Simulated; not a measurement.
# The black phosphorene bilayer (AB) between two gates, part 2 of 2

How do the bands of the black phosphorene bilayer (AB) follow a displacement field between two gates?

Plane-wave DFT, PBE-D3(BJ), built-in PAW (set soft_1); PAW set soft_1 (the session's first sound run).

So far, gap along the path (eV): step 3 (gated layer, displacement field 0) 0.102; step 5 (displacement field 1.81 V/nm) 0.0970; step 6 (displacement field 2.71 V/nm) 0.0909; step 7 (displacement field 3.62 V/nm) 0.0825; step 8 (displacement field -1.81 V/nm) 0.0970.

## (9) The series together

This step: plane-wave DFT, PBE-D3(BJ), built-in PAW (set soft_1); response to a displacement field between two gates; PAW set soft_1.

The potential behind each gate is read from every run and counted from the uncharged case.

Numbers from this step:

```yaml
electrostatic_distance_between_the_gates: 7.963 Å
geometric_distance_between_the_gates: 17.24 Å
```

Electron's potential behind the upper gate less behind the lower, less the value without field. Step of the electron's potential energy between the gates against displacement field D/eps0:

| displacement field D/eps0 (V/nm) | step of the electron's potential energy between the gates (eV) |
| --- | --- |
| -1.81 | -1.44 |
| 0.00 | 0 |
| 0.90 | 0.721 |
| 1.81 | 1.44 |
| 2.71 | 2.16 |
| 3.62 | 2.88 |

The smaller of the gaps on the path and on the k-mesh, counted as 0 under 0.03 eV. Table of gap by displacement field D/eps0:

| displacement field D/eps0 (V/nm) | gap (eV) |
| --- | --- |
| -1.81 | 0.097 |
| 0.00 | 0.102 |
| 0.90 | 0.101 |
| 1.81 | 0.097 |
| 2.71 | 0.0909 |
| 3.62 | 0.0825 |

By hand: 3.62 V/nm over the 17.24 Å between the sheets would give 6.24 V in vacuum; the run has 2.88 V, as over 7.96 Å.

## (10) Varying the input

This step: plane-wave DFT, PBE-D3(BJ), built-in PAW (set soft_1).

A run with a changed input: it repeats the earlier run at 0.905 V/nm with scf.occupations.method from fermi_dirac to gaussian and scf.occupations.width from 0.02585 to 0.3.

Contents of input.yaml:

```yaml
crystal:
  lattice:
    - [4.3183488086, 0.0, 0.0]
    - [0.0, 3.3065450884, 0.0]
    - [0.0, 0.0, 44.9381303906]
  atoms:
    - { symbol: P, position: [0.0793380421, 0.0, 0.4194656038] }
    - { symbol: P, position: [0.4227717955, 0.5, 0.4194772055] }
    - { symbol: P, position: [0.9234830265, 0.0, 0.4671990795] }
    - { symbol: P, position: [0.578573049, 0.5, 0.4672128968] }
    - { symbol: P, position: [0.0765169735, 0.5, 0.5328009205] }
    - { symbol: P, position: [0.421426951, 0.0, 0.5327871032] }
    - { symbol: P, position: [0.9206619579, 0.5, 0.5805343962] }
    - { symbol: P, position: [0.5772282045, 0.0, 0.5805227945] }
  periodic: [true, true, false]
  symmetry: { detect: true }
kpoints:
  mp_grid: { grid: [16, 22, 1] }
  band_path:
    path:
      - [0, 0, 0]
      - [0.5, 0, 0]
      - [0.5, 0.5, 0]
      - [0, 0, 0]
      - [0, 0.5, 0]
      - [0.5, 0.5, 0]
    npoints: 16
hamiltonian:
  xc: pbe
  dispersion: d3bj
  pseudopotentials: { kind: paw, paw: { folder: soft_1 } }
scf:
  occupations: { method: gaussian, width: 0.3 }
  convergence: { dr2_threshold: 1.0e-10 }
output:
  forces: true
  eigenvalues: true
  write_potential: true
  write_density: true
  volumetric_format: npy
external_charges:
  - { charge: 0, barrier: 10, axis: 3, height: 29.588, sigma: 0.25 }
  - { charge: -0.007139, axis: 3, height: 31.088, sigma: 0.5 }
  - { charge: 0, barrier: 10, axis: 3, height: 15.35, sigma: 0.25 }
  - { charge: 0.007139, axis: 3, height: 13.85, sigma: 0.5 }
```

Started as:

```
$ dft run input.yaml --threads 4 --pin off --max-ram 8192MiB --backend cpu --events-out ev --progress --plain --runs-dir out
```

Run time: 1.9 min. Hardware: 4 threads of Arm Neoverse V1, shared host; peak memory 1.8 GiB.

| quantity | this run | earlier run | difference |
| --- | --- | --- | --- |
| gap along the path (eV) | 0.1020 | 0.1008 | 0.0012 |
| smallest direct gap along the path (eV) | 0.1020 | 0.1008 | 0.0012 |
| potential beyond the upper barrier and gate, less the barrier, from the Fermi level (eV) | 4.737 | 4.678 | 0.059 |

What moves beyond 0.01 in its unit (for the dipole 0.5 % and 5e-5 e·Å): potential beyond the upper barrier and gate, less the barrier, from the Fermi level (+0.0591 eV).

The change shows in the results, which are not taken further.

## (11) Varying the input: scf.occupations.width = 0.001

Another changed input: it repeats the earlier run at 0.905 V/nm with scf.occupations.width from 0.02585 to 0.001.

Edit input.yaml of step 10 so:

```diff
@@ -32,3 +32,3 @@
 scf:
-  occupations: { method: gaussian, width: 0.3 }
+  occupations: { method: fermi_dirac, width: 0.001 }
   convergence: { dr2_threshold: 1.0e-10 }
```

Wall time 2.2 min (4 threads); peak memory 1.8 GiB; 8.5 min of CPU time.

This step gave:

| Quantity | Value |
| --- | --- |
| gap on the k-mesh | 0.1006 eV |
| gap along the path | 0.1006 eV |
| smallest direct gap along the path | 0.1006 eV |
| gap, the smaller of path and mesh | 0.1006 eV |
| potential beyond the upper barrier and gate, less the barrier, from the Fermi level | 4.677 eV |

The electronic bands at the labelled points (eV, zero at the Fermi level of the run, which the smearing sets inside the gap):

| point | band 17 | band 18 | band 19 | band 20 | band 21 | band 22 | band 23 | band 24 |
| --- | --- | --- | --- | --- | --- | --- | --- | --- |
| Γ | -2.35 | -2.31 | -1.04 | -0.05 | 0.05 | 0.72 | 0.74 | 1.03 |
| halfway | -2.52 | -1.48 | -1.07 | -1.00 | 0.86 | 1.32 | 1.43 | 1.52 |
| X | -1.51 | -1.49 | -1.24 | -1.24 | 1.41 | 1.44 | 1.46 | 1.50 |
| halfway | -2.39 | -2.38 | -1.75 | -1.73 | 1.98 | 1.99 | 2.62 | 2.64 |
| S | -2.14 | -2.13 | -2.09 | -2.09 | 1.85 | 1.85 | 1.89 | 1.90 |
| halfway | -2.47 | -2.22 | -1.86 | -1.42 | 1.18 | 1.20 | 1.73 | 1.81 |
| Γ | -2.35 | -2.31 | -1.04 | -0.05 | 0.05 | 0.72 | 0.74 | 1.03 |
| halfway | -2.56 | -2.05 | -1.21 | -1.02 | 0.41 | 0.55 | 1.01 | 1.53 |
| Y | -2.85 | -2.85 | -2.47 | -2.47 | 0.69 | 0.70 | 0.78 | 0.78 |
| halfway | -2.42 | -2.42 | -1.89 | -1.89 | 1.21 | 1.21 | 1.50 | 1.50 |
| S | -2.14 | -2.13 | -2.09 | -2.09 | 1.85 | 1.85 | 1.89 | 1.90 |

| quantity | this run | earlier run | difference |
| --- | --- | --- | --- |
| gap along the path (eV) | 0.1006 | 0.1008 | -1.5e-4 |
| smallest direct gap along the path (eV) | 0.1006 | 0.1008 | -1.5e-4 |
| potential beyond the upper barrier and gate, less the barrier, from the Fermi level (eV) | 4.677 | 4.678 | -1.0e-3 |

Nothing in the table moves by 0.01 in its unit. The run took 16 SCF cycles against 13.

The path shows a direct gap of 0.10 eV (valence top at Γ, conduction bottom at Γ).

## (12) Summary of results

```json
{
  "gap with uncharged gates": "0.102 eV",
  "electrostatic distance between the gates": "7.96 Å",
  "geometric distance between the gates": "17.2 Å",
  "gap at 3.62 V/nm": "0.0825 eV"
}
```

**Reading.** The gap goes from 0.10 to 0.08 eV at 3.6 V/nm. The layers screen the field: the voltage is that of a vacuum gap 9.3 Å narrower than the real distance. The gates are charged sheets behind model barriers, not atoms. Gaps are the smaller of those on the path and on the mesh; band edges between these points would make them smaller still.

[Logs are printed without paths, hosts, clocks, repeated set-up lines and the standing remarks that a program may print on its own settings, such as how far it seeks lower states.]

[Hosts, paths, dates, database ids (printed as entryN), source tags and the programs' standing remarks are cut or masked in the printed files.]

[Maps of the electrostatic potential energy from the program leave out the sawtooth potential of an applied field or a dipole correction, so their vacuum need not be flat; planar profiles and work functions include it.]
